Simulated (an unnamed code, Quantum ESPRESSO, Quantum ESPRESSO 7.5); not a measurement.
# The work function of Ca(100), 5 layers, one monolayer of P on bridge sites, level by level

Wanted: work functions and the surface dipole of Ca(100), 5 layers, one monolayer of P on bridge sites at several levels, with their cost.

Program: Quantum ESPRESSO 7.5. Level of theory: plane-wave DFT, PBE, GBRV ultrasoft pseudopotentials (geometry and cross-check by the unnamed code with PAW datasets; geometry under PBE). Results are calculated unless marked as measured.

## Step 1: Starting point

The cell holds 6 atoms: 5 Ca and 1 P. Its edges and angles: a = 3.946 Å, b = 3.946 Å, c = 30.160 Å, α = 90.0°, β = 90.0°, γ = 90.0°. It derives from Ca. Vacuum lies along c.

## Step 2: Geometry from the unnamed code

A relaxation in the unnamed code fixes the structure of this slab for the runs on it.

File input.yaml:

```yaml
crystal:
  lattice:
    - [3.945655839, 0.0, 0.0]
    - [0.0, 3.945655839, 0.0]
    - [0.0, 0.0, 30.16]
  atoms:
    - { symbol: Ca, position: [0.0, 0.0, 0.275198939] }
    - { symbol: Ca, position: [0.5, 0.5, 0.3677055703] }
    - { symbol: Ca, position: [0.0, 0.0, 0.4602122016] }
    - { symbol: Ca, position: [0.5, 0.5, 0.5527188329] }
    - { symbol: Ca, position: [0.0, 0.0, 0.6452254642] }
    - { symbol: P, position: [0.5, 0.0, 0.7125000735] }
kpoints:
  mp_grid: { grid: [8, 8, 1] }
hamiltonian:
  xc: pbe
scf:
  occupations: { method: fermi_dirac, width: 0.1 }
  convergence: { dr2_threshold: 1.0e-08 }
efield:
  axis: 3
  dipole_correction: true
  ramp_position: 0.97
  ramp_width: 0.04
relax:
  f_tol: 0.01
  constraints: [{ sites: [0, 1, 2] }]
output:
  write_potential: true
  write_density: true
  volumetric_format: npy
```

Command:

```bash
> dft run input.yaml --threads 4 --pin off --max-ram 8192MiB --backend cpu --events-out ev --progress --plain --runs-dir out
```

Numbers of over 12 decimals in the logs are rounded to 6 here.

The log of the run:

```text
Engine: dft, aarch64-unknown-linux-gnu
Pseudopotentials: kind: paw
Pseudopotential: Ca, paw, valence charge 10, recommended cutoff 420 eV (normal), Ca.paw
Pseudopotential: P, paw, valence charge 5, recommended cutoff 420 eV (normal), P.paw
Functional definition: PBE
  parameter kappa = 0.804
  parameter beta = 0.066725
  exchange = pbe_x(kappa = kappa, mu = beta*pi^2/3)
  correlation = pbe_c(beta = beta)
Crystal: 6 atoms, lattice volume = 469.537 Å³
Basis set: ecut = 420 eV, 9261 PW (Γ), exchange–correlation on 54×54×432 points (8 copies of the dense FFT grid, shifted against one another)
Bands: 34, of which v1, the nominal top of the filled ones, is band 28 counted from 1 (27 counted from 0)
Symmetry: 4 space group operations
Space group: Pmm2 (ITA 25), of the structure as read, at distance tolerance 7.8e-5 Å
k-points: 25 of 64
Non-local potential: Ca, projectors of the file, l = 0: 3, l = 1: 2, l = 2: 2
Non-local potential: P, projectors of the file, l = 0: 2, l = 1: 2, l = 2: 2
PAW form: soft (Blöchl's): semilocal exchange-correlation on the pseudo side does not see the compensation charge
PAW one-centre angular grid: Ca, 110 points (default); XC on 64 Gauss nodes
PAW one-centre angular grid: P, 110 points (default); XC on 64 Gauss nodes
Initial density: superposition of atomic densities (neutral atoms: chi_scale 0, normalization atom), corrected by the library's trained network
Initial wavefunctions: pseudopotential atomic-orbital guess
Functional: x = pbe(κ = 0.804, μ = 0.219515), c = pbe(β = 0.066725)
SCF iter   1: F=—  HF=-9838.119874 eV  |F-HF|=—  |Δ(HF+E_count)|=         —  Δρ=2.41e-3  dr2=1.12e0  ethr=1.77e-3  p=-0.304 e·Å  D=-1.17e-1 V/Å  ΔV_dip=3.53 eV  dr2_dipole=1.33e-1  V_vac-E_F(+/−)=6.08/2.55 eV  ⟨swp⟩=15.5  Hψ=5755  notcnv=0
efield: sawtooth ramp at fractional position 0.9700 (set: `efield.ramp_position`, or a place that a band, a saddle search or an elastic batch's reference lends), width 0.0400; the density the first Hamiltonian is built on has a dipole p = -0.304 e·Å; the dipole correction subtracts the counter field D = -1.17e-1 V/Å, which shifts the + side's vacuum level by +3.53 eV against the − side's; the planar-averaged density in the ramp window peaks in size at 2.5e-5 e/Å³
preconditioner: auto → LDOS  [metal: Δε(μ)=0.007 eV  Ē_g=2.797 eV  σ=0.100 eV  W_gap=0.02  n_scr=62 (ndim 8)  ℏωp=6.6 eV  f_vac=0.431  D(μ)=7.62/eV (n_scr^D=44)  β→1.0]
SCF iter   2: F=—  HF=-9838.092147 eV  |F-HF|=—  |Δ(HF+E_count)|=   2.77e-2  Δρ=9.53e-4  dr2=3.97e-2  ethr=1.77e-3  p=-0.293 e·Å  D=-1.13e-1 V/Å  ΔV_dip=3.40 eV  dr2_dipole=2.12e-2  V_vac-E_F(+/−)=6.18/2.78 eV  ⟨swp⟩=1.7  Hψ=1068  notcnv=0
SCF iter   3: F=—  HF=-9838.091649 eV  |F-HF|=—  |Δ(HF+E_count)|=   4.97e-4  Δρ=5.66e-4  dr2=4.56e-3  ethr=7.22e-5  p=-0.293 e·Å  D=-1.13e-1 V/Å  ΔV_dip=3.40 eV  dr2_dipole=7.91e-4  V_vac-E_F(+/−)=6.17/2.77 eV  ⟨swp⟩=2.0  Hψ=1408  notcnv=0
SCF iter   4: F=—  HF=-9838.091136 eV  |F-HF|=—  |Δ(HF+E_count)|=   5.14e-4  Δρ=1.54e-4  dr2=4.90e-4  ethr=8.29e-6  p=-0.291 e·Å  D=-1.12e-1 V/Å  ΔV_dip=3.39 eV  dr2_dipole=4.96e-5  V_vac-E_F(+/−)=6.16/2.78 eV  ⟨swp⟩=2.2  Hψ=1511  notcnv=0
SCF iter   5: F=—  HF=-9838.091111 eV  |F-HF|=—  |Δ(HF+E_count)|=   2.43e-5  Δρ=4.70e-5  dr2=8.37e-5  ethr=8.91e-7  p=-0.291 e·Å  D=-1.12e-1 V/Å  ΔV_dip=3.38 eV  dr2_dipole=4.03e-5  V_vac-E_F(+/−)=6.16/2.78 eV  ⟨swp⟩=2.2  Hψ=1150  notcnv=0
SCF iter   6: F=—  HF=-9838.091085 eV  |F-HF|=—  |Δ(HF+E_count)|=   2.69e-5  Δρ=1.52e-5  dr2=3.22e-6  ethr=1.52e-7  p=-0.291 e·Å  D=-1.12e-1 V/Å  ΔV_dip=3.38 eV  dr2_dipole=3.90e-8  V_vac-E_F(+/−)=6.16/2.78 eV  ⟨swp⟩=2.1  Hψ=1031  notcnv=0
SCF iter   7: F=—  HF=-9838.091440 eV  |F-HF|=—  |Δ(HF+E_count)|=   3.56e-4  Δρ=3.66e-6  dr2=1.70e-7  ethr=5.86e-9  p=-0.291 e·Å  D=-1.12e-1 V/Å  ΔV_dip=3.38 eV  dr2_dipole=9.28e-8  V_vac-E_F(+/−)=6.16/2.78 eV  ⟨swp⟩=2.6  Hψ=1384  notcnv=0
SCF iter   8: F=—  HF=-9838.091440 eV  |F-HF|=—  |Δ(HF+E_count)|=   7.49e-8  Δρ=1.11e-6  dr2=1.69e-8  ethr=3.09e-10  p=-0.291 e·Å  D=-1.12e-1 V/Å  ΔV_dip=3.38 eV  dr2_dipole=1.69e-9  V_vac-E_F(+/−)=6.16/2.78 eV  ⟨swp⟩=2.7  Hψ=1543  notcnv=0
SCF iter   9: F=-9838.091440 eV  HF=-9838.091440 eV  |F-HF|=8.73e-11  |Δ(HF+E_count)|=   3.05e-9  Δρ=2.91e-7  dr2=1.50e-9  ethr=1.82e-11  p=-0.291 e·Å  D=-1.12e-1 V/Å  ΔV_dip=3.38 eV  dr2_dipole=3.12e-10  V_vac-E_F(+/−)=6.16/2.78 eV  ⟨swp⟩=10.7  Hψ=6130  notcnv=0
SCF 1 converged in 9 iterations: F = -9838.091440 eV  dr2 = 1.50e-9
  greatest PAW one-centre occupation: 0.996 electrons in one spin orbital (limit 2), on the Ca atom at site 0 (counted from 0), in its partial waves of l = 0
relax step   1: F+E_penalty+E_count = -9838.09144014 eV  Δ(F+E_penalty+E_count) = +0.000e0 eV  max|allowed force component| = 6.962e-1 eV/Å  Δτ_max = 0.0000 Å  (9 SCF iters, accepted)
Initial density: handed on by an earlier stage of this run
Initial wavefunctions: those handed on with the density
iter 1 solved again at ethr=2.53e-3 eV; its pass at ethr=3.10e-3 eV (dr2=1.39e0 eV) is discarded
SCF iter   1: F=—  HF=-9838.188928 eV  |F-HF|=—  |Δ(HF+E_count)|=         —  Δρ=3.88e-3  dr2=1.48e0  ethr=2.53e-3  p=-0.291 e·Å  D=-1.12e-1 V/Å  ΔV_dip=3.38 eV  dr2_dipole=9.08e-1  V_vac-E_F(+/−)=6.21/2.83 eV  ⟨swp⟩=1.0  Hψ=2879  notcnv=0
efield: sawtooth ramp at fractional position 0.9700 (set: `efield.ramp_position`, or a place that a band, a saddle search or an elastic batch's reference lends), width 0.0400; the density the first Hamiltonian is built on has a dipole p = -0.291 e·Å; the dipole correction subtracts the counter field D = -1.12e-1 V/Å, which shifts the + side's vacuum level by +3.38 eV against the − side's; the planar-averaged density in the ramp window peaks in size at 7.0e-7 e/Å³
preconditioner: auto → LDOS  [metal: Δε(μ)=0.008 eV  Ē_g=2.836 eV  σ=0.100 eV  W_gap=0.02  n_scr=62 (ndim 8)  ℏωp=6.6 eV  f_vac=0.432  D(μ)=7.27/eV (n_scr^D=36)  β→1.0]
SCF iter   2: F=—  HF=-9838.157281 eV  |F-HF|=—  |Δ(HF+E_count)|=   3.16e-2  Δρ=8.66e-4  dr2=8.42e-3  ethr=2.53e-3  p=-0.296 e·Å  D=-1.14e-1 V/Å  ΔV_dip=3.44 eV  dr2_dipole=1.84e-3  V_vac-E_F(+/−)=6.22/2.78 eV  ⟨swp⟩=1.1  Hψ=854  notcnv=0
SCF iter   3: F=—  HF=-9838.155966 eV  |F-HF|=—  |Δ(HF+E_count)|=   1.31e-3  Δρ=4.77e-4  dr2=2.42e-3  ethr=1.53e-5  p=-0.294 e·Å  D=-1.13e-1 V/Å  ΔV_dip=3.41 eV  dr2_dipole=3.98e-5  V_vac-E_F(+/−)=6.19/2.78 eV  ⟨swp⟩=2.1  Hψ=1403  notcnv=0
[...]
preconditioner: auto → LDOS  [metal: Δε(μ)=0.011 eV  Ē_g=2.818 eV  σ=0.100 eV  W_gap=0.03  n_scr=62 (ndim 8)  ℏωp=6.6 eV  f_vac=0.434  D(μ)=7.54/eV (n_scr^D=36)  β→1.0]
SCF iter   2: F=—  HF=-9838.161626 eV  |F-HF|=—  |Δ(HF+E_count)|=   5.85e-3  Δρ=4.89e-4  dr2=1.76e-3  ethr=4.75e-4  p=-0.293 e·Å  D=-1.13e-1 V/Å  ΔV_dip=3.40 eV  dr2_dipole=1.22e-5  V_vac-E_F(+/−)=6.18/2.78 eV  ⟨swp⟩=1.1  Hψ=852  notcnv=0
SCF iter   3: F=—  HF=-9838.161477 eV  |F-HF|=—  |Δ(HF+E_count)|=   1.48e-4  Δρ=3.12e-4  dr2=8.16e-4  ethr=3.20e-6  p=-0.293 e·Å  D=-1.13e-1 V/Å  ΔV_dip=3.40 eV  dr2_dipole=1.83e-5  V_vac-E_F(+/−)=6.18/2.78 eV  ⟨swp⟩=3.0  Hψ=1519  notcnv=0
SCF iter   4: F=—  HF=-9838.161296 eV  |F-HF|=—  |Δ(HF+E_count)|=   1.81e-4  Δρ=5.21e-5  dr2=2.58e-5  ethr=1.48e-6  p=-0.292 e·Å  D=-1.13e-1 V/Å  ΔV_dip=3.40 eV  dr2_dipole=1.66e-7  V_vac-E_F(+/−)=6.18/2.78 eV  ⟨swp⟩=2.0  Hψ=1367  notcnv=0
SCF iter   5: F=—  HF=-9838.161268 eV  |F-HF|=—  |Δ(HF+E_count)|=   2.79e-5  Δρ=2.19e-5  dr2=6.01e-6  ethr=4.70e-8  p=-0.292 e·Å  D=-1.12e-1 V/Å  ΔV_dip=3.39 eV  dr2_dipole=2.76e-7  V_vac-E_F(+/−)=6.17/2.78 eV  ⟨swp⟩=2.6  Hψ=1469  notcnv=0
SCF iter   6: F=—  HF=-9838.161622 eV  |F-HF|=—  |Δ(HF+E_count)|=   3.54e-4  Δρ=4.26e-6  dr2=2.32e-7  ethr=1.09e-8  p=-0.292 e·Å  D=-1.12e-1 V/Å  ΔV_dip=3.39 eV  dr2_dipole=2.72e-8  V_vac-E_F(+/−)=6.17/2.78 eV  ⟨swp⟩=2.1  Hψ=1162  notcnv=0
SCF iter   7: F=—  HF=-9838.161622 eV  |F-HF|=—  |Δ(HF+E_count)|=   9.45e-8  Δρ=1.31e-6  dr2=1.48e-8  ethr=4.22e-10  p=-0.292 e·Å  D=-1.12e-1 V/Å  ΔV_dip=3.39 eV  dr2_dipole=1.55e-10  V_vac-E_F(+/−)=6.17/2.78 eV  ⟨swp⟩=2.9  Hψ=1233  notcnv=0
SCF iter   8: F=-9838.161622 eV  HF=-9838.161622 eV  |F-HF|=1.16e-9  |Δ(HF+E_count)|=   1.43e-8  Δρ=4.88e-7  dr2=2.26e-9  ethr=1.82e-11  p=-0.291 e·Å  D=-1.12e-1 V/Å  ΔV_dip=3.39 eV  dr2_dipole=7.06e-10  V_vac-E_F(+/−)=6.17/2.78 eV  ⟨swp⟩=10.8  Hψ=5987  notcnv=0
SCF 3 converged in 8 iterations: F = -9838.161622 eV  dr2 = 2.26e-9
relax step   3: F+E_penalty+E_count = -9838.16162187 eV  Δ(F+E_penalty+E_count) = -5.690e-3 eV  max|allowed force component| = 3.852e-2 eV/Å  Δτ_max = 0.0534 Å  (8 SCF iters, accepted)
SCF iter   1: F=—  HF=-9838.161663 eV  |F-HF|=—  |Δ(HF+E_count)|=         —  Δρ=3.12e-4  dr2=1.21e-2  ethr=1.31e-4  p=-0.291 e·Å  D=-1.12e-1 V/Å  ΔV_dip=3.39 eV  dr2_dipole=7.11e-3  V_vac-E_F(+/−)=6.17/2.78 eV  ⟨swp⟩=1.6  Hψ=1280  notcnv=0
efield: sawtooth ramp at fractional position 0.9700 (set: `efield.ramp_position`, or a place that a band, a saddle search or an elastic batch's reference lends), width 0.0400; the density the first Hamiltonian is built on has a dipole p = -0.291 e·Å; the dipole correction subtracts the counter field D = -1.12e-1 V/Å, which shifts the + side's vacuum level by +3.39 eV against the − side's; the planar-averaged density in the ramp window peaks in size at 7.2e-7 e/Å³
preconditioner: auto → LDOS  [metal: Δε(μ)=0.006 eV  Ē_g=2.782 eV  σ=0.100 eV  W_gap=0.01  n_scr=62 (ndim 8)  ℏωp=6.6 eV  f_vac=0.434  D(μ)=7.68/eV (n_scr^D=44)  β→1.0]
SCF iter   2: F=—  HF=-9838.161505 eV  |F-HF|=—  |Δ(HF+E_count)|=   1.59e-4  Δρ=1.01e-4  dr2=6.13e-5  ethr=2.21e-5  p=-0.291 e·Å  D=-1.12e-1 V/Å  ΔV_dip=3.39 eV  dr2_dipole=2.15e-6  V_vac-E_F(+/−)=6.17/2.78 eV  ⟨swp⟩=1.0  Hψ=1050  notcnv=0
SCF iter   3: F=—  HF=-9838.161492 eV  |F-HF|=—  |Δ(HF+E_count)|=   1.30e-5  Δρ=5.16e-5  dr2=1.86e-5  ethr=1.12e-7  p=-0.291 e·Å  D=-1.12e-1 V/Å  ΔV_dip=3.39 eV  dr2_dipole=4.58e-7  V_vac-E_F(+/−)=6.17/2.78 eV  ⟨swp⟩=3.0  Hψ=1326  notcnv=0
SCF iter   4: F=—  HF=-9838.161486 eV  |F-HF|=—  |Δ(HF+E_count)|=   6.00e-6  Δρ=1.16e-5  dr2=9.75e-7  ethr=3.38e-8  p=-0.292 e·Å  D=-1.12e-1 V/Å  ΔV_dip=3.39 eV  dr2_dipole=8.72e-9  V_vac-E_F(+/−)=6.17/2.78 eV  ⟨swp⟩=2.0  Hψ=1116  notcnv=0
SCF iter   5: F=—  HF=-9838.161840 eV  |F-HF|=—  |Δ(HF+E_count)|=   3.55e-4  Δρ=4.34e-6  dr2=1.90e-7  ethr=1.77e-9  p=-0.292 e·Å  D=-1.12e-1 V/Å  ΔV_dip=3.39 eV  dr2_dipole=4.78e-9  V_vac-E_F(+/−)=6.17/2.78 eV  ⟨swp⟩=2.4  Hψ=1248  notcnv=0
SCF iter   6: F=—  HF=-9838.161840 eV  |F-HF|=—  |Δ(HF+E_count)|=   2.06e-8  Δρ=9.97e-7  dr2=1.22e-8  ethr=3.45e-10  p=-0.292 e·Å  D=-1.12e-1 V/Å  ΔV_dip=3.39 eV  dr2_dipole=9.17e-11  V_vac-E_F(+/−)=6.17/2.78 eV  ⟨swp⟩=2.2  Hψ=1166  notcnv=0
SCF iter   7: F=-9838.161840 eV  HF=-9838.161840 eV  |F-HF|=1.80e-9  |Δ(HF+E_count)|=   7.32e-9  Δρ=3.75e-7  dr2=1.27e-9  ethr=1.82e-11  p=-0.292 e·Å  D=-1.12e-1 V/Å  ΔV_dip=3.39 eV  dr2_dipole=1.07e-11  V_vac-E_F(+/−)=6.17/2.78 eV  ⟨swp⟩=10.7  Hψ=5963  notcnv=0
SCF 4 converged in 7 iterations: F = -9838.161840 eV  dr2 = 1.27e-9
relax step   4: F+E_penalty+E_count = -9838.16184046 eV  Δ(F+E_penalty+E_count) = -2.186e-4 eV  max|allowed force component| = 2.600e-3 eV/Å  Δτ_max = 0.0103 Å  (7 SCF iters, accepted)
NSCF: frozen V_eff on 25 k-points
the band table was solved once a step of the walk had ended and its energy, with any forces and stress, was formed, with the checks that follow a solve (4319 applications of the Hamiltonian). They found nothing against the state; the energy, forces and stress were not computed again (output.eigenvalues in the input reference)
SCF converged after 7 iterations
Free energy (F): -9838.161840 eV
Harris-Foulkes:  -9838.161840 eV  (|F-HF|=1.80e-9)
Internal energy: -9837.912736 eV  (E = F + TS)
E sigma→0 (E₀):  -9838.037288 eV
Entropy (-TS):   -0.249104 eV (-41.517 meV/atom)
Fermi energy:    0.166763 eV
Dipole field:    D = -0.112381 V/Å  (p = -0.291608 e·Å, saw-weighted, corrected)
Work function:   Φ+ = 6.1708 eV   Φ− = 2.7814 eV
Levels:          The Fermi level and band energies are counted from a zero that moves with the ramp; work functions are not
--- Per-component energies (eV) ---
  E_band       = -1130.289017
  E_kinetic    = 1443.477257
  E_local      = -26455.029598  (includes V_loc(G=0)·N_el)
  E_nonlocal   = 352.383466
  E_hartree    = 12381.606590
  E_xc         = -737.546824
  E_vxc        = -903.069444  (∫ρ·V_xc dr)
  E_paw        = -4860.534841  (= ΣΔE_a)
  E_vpaw       = -329.889645  (= ΣTr[D̂ρ^β])
  E_aug_tail   = -0.000027  (compensation charges beyond the density's cutoff)
  E_efield     = 0.016386  (sawtooth field / dipole correction)
  E_vefield    = -1.376054  (∫n·V_field dr)
  E_ewald      = 8037.714856
  E_smearing   = -0.249104  (= −TS)
  E_closure    = -0.000000  (closes the sum)
  Σ components = -9838.161840   (vs F -9838.161840, Δ=0.00e0)
--- Forces (eV/Å), atoms counted from 1 ---
  atom   1  Ca     0.00000000     0.00000000     0.13052237
  atom   2  Ca     0.00000000     0.00000000    -0.06479330
  atom   3  Ca     0.00000000     0.00000000    -0.06597819
  atom   4  Ca     0.00000000     0.00000000    -0.00165655
  atom   5  Ca     0.00000000     0.00000000     0.00260008
  atom   6  P      0.00000000     0.00000000    -0.00068125
  max |Σ_I F_I| component: 1.32e-5 eV/Å
--- Band table (eV; the first three rows and the last of 25) ---
  k-point 0: bands = [... 24 lower, -1.4102, -0.7283, 0.2733, 0.4740, 0.6771, 0.8189, 0.9836, 1.0710, ... 2 higher]
  k-point 1: bands = [... 24 lower, -1.2914, -0.6088, 0.3038, 0.3040, 0.6558, 0.7405, 0.8651, 1.0477, ... 2 higher]
  k-point 2: bands = [... 24 lower, -0.9826, -0.4469, -0.2817, 0.3810, 0.4756, 0.7020, 0.7843, 1.0765, ... 2 higher]
  k-point 24: bands = [... 24 lower, -0.1054, 0.1550, 0.2292, 0.2485, 0.7266, 0.7270, 0.7678, 0.7686, ... 2 higher]
--- Relaxed structure (4 steps of the walk, 4 accepted, 0 SCFs on fresh bases) ---
  F+E_penalty+E_count = -9838.16184046 eV   max|allowed force component| = 2.600e-3 eV/Å
  atoms:
    - { symbol: Ca, position: [0.0, 0.0, 0.275198939] }
    - { symbol: Ca, position: [0.5, 0.5, 0.367706] }
    - { symbol: Ca, position: [0.0, 0.0, 0.4602122016] }
    - { symbol: Ca, position: [0.5, 0.5, 0.549820] }
    - { symbol: Ca, position: [0.0, 0.0, 0.646708] }
    - { symbol: P, position: [0.5, 0.0, 0.707578] }
```

It took 35 s on 4 threads of Arm Neoverse V2, shared host; peak memory 0.84 GiB.

The steps of the relaxation:

| step | energy less that of the first step (eV) | largest force component (eV/Å) |
| --- | --- | --- |
| 1 | 0.0000 | 0.6962 |
| 2 | -0.0645 | 0.2067 |
| 3 | -0.0702 | 0.0385 |
| 4 | -0.0704 | 0.0026 |

The atoms that moved most (Å):

```
atom     dx     dy      dz  length
  P6  0.000  0.000  -0.148   0.148
 Ca4  0.000  0.000  -0.087   0.087
 Ca5  0.000  0.000   0.045   0.045
```

The relaxation lowers the energy by 12 meV an atom. Held were the atoms numbered 1, 2 and 3; the forces quoted are those on the free ones.

Read from the output:

| Quantity | Value |
| --- | --- |
| free energy | -9838.1618 eV |
| energy at zero smearing | -9838.0373 eV |
| smearing term TS | 0.2491 eV |
| Fermi energy | 0.1668 eV |
| symmetry operations | 4 |
| work function of the upper face | 6.171 eV |
| work function of the lower face | 2.781 eV |
| dipole along the normal | -0.2916 e·Å |

(Part 1 of 6 ends here.)

[Logs are printed without paths, hosts, clocks, repeated set-up lines and the standing remarks that a program may print on its own settings, such as how far it seeks lower states.]

[Hosts, paths, dates, database ids (printed as entryN), source tags and the programs' standing remarks are cut or masked in the printed files.]

[Maps of the electrostatic potential energy from the unnamed code leave out the sawtooth potential of an applied field or a dipole correction, so their vacuum need not be flat; planar profiles and work functions include it.]
